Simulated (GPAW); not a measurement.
# A GW run on CdS (honeycomb monolayer) in GPAW, with inputs changed

A base run on CdS (honeycomb monolayer), then changed inputs.

Main program and level: GPAW 26.7.0; LDA and many-body steps on it, plane waves.

Most raw output is cut from this account.

**1. The structure**

The cell holds 2 atoms: 1 Cd and 1 S. Its edges and angles: a = 4.136 Å, b = 4.136 Å, c = 11.400 Å, α = 90.0°, β = 90.0°, γ = 120.0°. Vacuum lies along c.

As a file:

```cif
data_structure
_symmetry_space_group_name_H-M 'P 1'
_symmetry_Int_Tables_number 1
_cell_length_a 4.1358
_cell_length_b 4.1358
_cell_length_c 11.4000
_cell_angle_alpha 90.000
_cell_angle_beta 90.000
_cell_angle_gamma 120.000
_cell_volume 168.87
loop_
_atom_site_label
_atom_site_type_symbol
_atom_site_fract_x
_atom_site_fract_y
_atom_site_fract_z
_atom_site_occupancy
Cd1 Cd 0.33333 0.66667 0.49834 1
S2 S 0.66667 0.33333 0.50164 1
```

The structure was relaxed with LDA. The runs that relaxed it are not among those shown.

**2. Base**

This step: GPAW 26.7.0; G0W0 on LDA, plane waves, PAW.

Now the one-shot GW correction: screening in the RPA, then the self-energy of the levels asked for.

Input file run.py:

```python
import json
import numpy as np
from gpaw.mpi import world
from gpaw.response.g0w0 import G0W0

gw = G0W0('full.gpw',
    filename='gw',
    kpts=[0],
    bands=(7, 11),
    ecut=40,
    nbands=97,
    truncation='2D',
    integrate_gamma='sphere',
    q0_correction=True,
    frequencies={'type': 'nonlinear', 'domega0': 0.15, 'omega2': 15.0},
    eta=0.1,
    nblocksmax=True)
gw.calculate()
res = {mode: {k: v for k, v in r.items() if k != 'sigma_eskwn'}
       for mode, r in gw.all_results.items()}

if world.rank == 0:
    with open('result.json', 'w') as f:
        json.dump(res, f, default=lambda x: x.tolist())
```

Run with:

```console
mpirun -n 8 gpaw python run.py
```

Run time: 19 s. Hardware: 8 MPI ranks of Arm Neoverse V1, shared host; peak memory 2.4 GiB.

This step gave:

```yaml
g0w0_gap_on_the_points_computed: 3.623 eV
least_direct_g0w0_gap_on_the_computed_points: 3.623 eV
z_at_the_valence_top: 0.7547
z_at_the_conduction_bottom: 0.7781
starting_gap_on_the_mesh: 1.582 eV
k_of_the_valence_top: 0, 0, 0
k_of_the_conduction_bottom: 0, 0, 0
```

The gap on the mesh goes from 1.58 eV to 3.62 eV, a correction of +2.04 eV.

**3. Low response cutoff**

run.py: that of step 2 with these lines changed.

```diff
@@ -9,3 +9,3 @@
     bands=(7, 11),
-    ecut=40,
+    ecut=30,
     nbands=97,
```

Run with:

```console
mpirun -n 8 gpaw python run.py
```

Wall time 18 s (8 MPI ranks); peak memory 2.3 GiB.

Numbers from this step:

```yaml
g0w0_gap_on_the_points_computed: 3.587 eV
least_direct_g0w0_gap_on_the_computed_points: 3.587 eV
z_at_the_valence_top: 0.7593
z_at_the_conduction_bottom: 0.7794
starting_gap_on_the_mesh: 1.582 eV
k_of_the_valence_top: 0, 0, 0
k_of_the_conduction_bottom: 0, 0, 0
```

**4. Wider window of levels**

run.py: that of step 3 with these lines changed.

```diff
@@ -8,4 +8,4 @@
     kpts=[0],
-    bands=(7, 11),
-    ecut=30,
+    bands=(3, 13),
+    ecut=40,
     nbands=97,
```

Run with:

```console
mpirun -n 8 gpaw python run.py
```

Run time: 21 s. Hardware: 8 MPI ranks; peak memory 2.4 GiB; 2.8 min of CPU time.

Numbers from this step:

* G0W0 gap on the points computed: 3.623 eV
* least direct G0W0 gap on the computed points: 3.623 eV
* starting gap on the mesh: 1.582 eV
* k of the valence top: 0, 0, 0
* k of the conduction bottom: 0, 0, 0

Against G0W0 in GPAW (6×6×1 mesh, 97 bands, screening to 40 eV, full frequency, Hilbert transform), the gap moves by +0.000 eV.

**5. Treatment of q = 0**

run.py: that of step 4 with these lines changed.

```diff
@@ -8,3 +8,3 @@
     kpts=[0],
-    bands=(3, 13),
+    bands=(7, 11),
     ecut=40,
@@ -13,3 +13,3 @@
     integrate_gamma='sphere',
-    q0_correction=True,
+    q0_correction=False,
     frequencies={'type': 'nonlinear', 'domega0': 0.15, 'omega2': 15.0},
```

Run with:

```console
mpirun -n 8 gpaw python run.py
```

Run time: 19 s. Hardware: 8 MPI ranks; peak memory 2.4 GiB; 2.5 min of CPU time.

Numbers from this step:

- G0W0 gap on the points computed: 4.437 eV
- least direct G0W0 gap on the computed points: 4.437 eV
- starting gap on the mesh: 1.582 eV
- k of the valence top: 0, 0, 0
- k of the conduction bottom: 0, 0, 0

Against G0W0 in GPAW (6×6×1 mesh, 97 bands, screening to 40 eV, full frequency, Hilbert transform), the gap moves by +0.815 eV.

**6. Fewer bands**

run.py: that of step 5 with these lines changed.

```diff
@@ -10,6 +10,6 @@
     ecut=40,
-    nbands=97,
+    nbands=13,
     truncation='2D',
     integrate_gamma='sphere',
-    q0_correction=False,
+    q0_correction=True,
     frequencies={'type': 'nonlinear', 'domega0': 0.15, 'omega2': 15.0},
```

Run with:

```console
mpirun -n 8 gpaw python run.py
```

Wall time 9.3 s (8 MPI ranks); peak memory 2.2 GiB; 73 s of CPU time.

Numbers from this step:

```
G0W0 gap on the points computed              : 4.240 eV
least direct G0W0 gap on the computed points : 4.240 eV
Z at the valence top                         : 0.7605
Z at the conduction bottom                   : 0.7940
starting gap on the mesh                     : 1.582 eV
k of the valence top                         : 0, 0, 0
k of the conduction bottom                   : 0, 0, 0
```

**7. No empty band in the sums**

run.py: that of step 6 with these lines changed.

```diff
@@ -10,3 +10,3 @@
     ecut=40,
-    nbands=13,
+    nbands=9,
     truncation='2D',
```

Run with:

```console
mpirun -n 8 gpaw python run.py
```

Wall time 8 s (8 MPI ranks); peak memory 2.2 GiB.

The run ended normally, though the input holds a fault or crude settings.

The fault put into this input: no empty band in the sums. It printed a gap of 8.40 eV, an artefact of the input.

**8. Unknown kernel**

This step: G0W0 with a vertex from the B3LYP kernel on LDA, plane waves, PAW.

run.py: that of step 7 with these lines changed.

```diff
@@ -10,3 +10,3 @@
     ecut=40,
-    nbands=9,
+    nbands=97,
     truncation='2D',
@@ -16,3 +16,4 @@
     eta=0.1,
-    nblocksmax=True)
+    nblocksmax=True,
+    xc='B3LYP')
 gw.calculate()
```

Run with:

```console
mpirun -n 8 gpaw python run.py
```

Run time: 13 s. Hardware: 8 MPI ranks; peak memory 1.4 GiB.

The run stopped with an error after 13 s.

The program's words: AttributeError: 'XCFlags' object has no attribute 'xc'

The fault put into this input: unknown kernel.

**9. The runs together**

Times are wall times on 8 MPI ranks of Arm Neoverse V1, shared host, good to a factor of about two.

```csv
run,mesh,bands,screening cutoff (eV),DFT gap (eV),gap on the mesh (eV),direct (eV),time
base,6×6×1,97,40,1.582,3.623,3.623,19 s
low response cutoff,6×6×1,97,30,1.582,3.587,3.587,18 s
wider window of levels,6×6×1,97,40,1.582,3.623,3.623,21 s
treatment of q = 0,6×6×1,97,40,1.582,4.437,4.437,19 s
fewer bands,6×6×1,13,40,1.582,4.240,4.240,9.3 s
```

**10. What came out**

```
base                   : 3.623 eV
low response cutoff    : 3.587 eV
wider window of levels : 3.623 eV
treatment of q = 0     : 4.437 eV
fewer bands            : 4.240 eV
known limits           : not at the basis limit; no spin-orbit coupling
```

What this shows: Low response cutoff: −0.035 eV against base (keys changed: ecut_chi). Wider window of levels: no change against base (keys changed: bands). Treatment of q = 0: +0.815 eV against base (keys changed: q0_correction). Fewer bands: +0.618 eV against base (keys changed: nbands). Bands and cutoff are finite, so the gap is not at the basis limit. The miss can reach some tenths of an eV and take either sign; the mesh is an error of its own. These stock PAW sets were not made for GW. In the G0W0 runs levels were corrected at 1 k point alone, so a gap called «on the mesh» is the least over those, and an edge elsewhere would be missed. The many-body steps are scalar-relativistic: spin-orbit coupling is not in them.

[Paths, hosts, dates, memory and timing lines, banners, echoed tables and standing remarks are left out of the program output.]

[Logs are printed without paths, hosts, clocks, repeated set-up lines and the standing remarks that a program may print on its own settings, such as how far it seeks lower states.]

[Runs of the session that timed out or met a known fault of the program may be left out.]

[Hosts, paths, dates, database ids (printed as entryN), source tags and the programs' standing remarks are cut or masked in the printed files.]
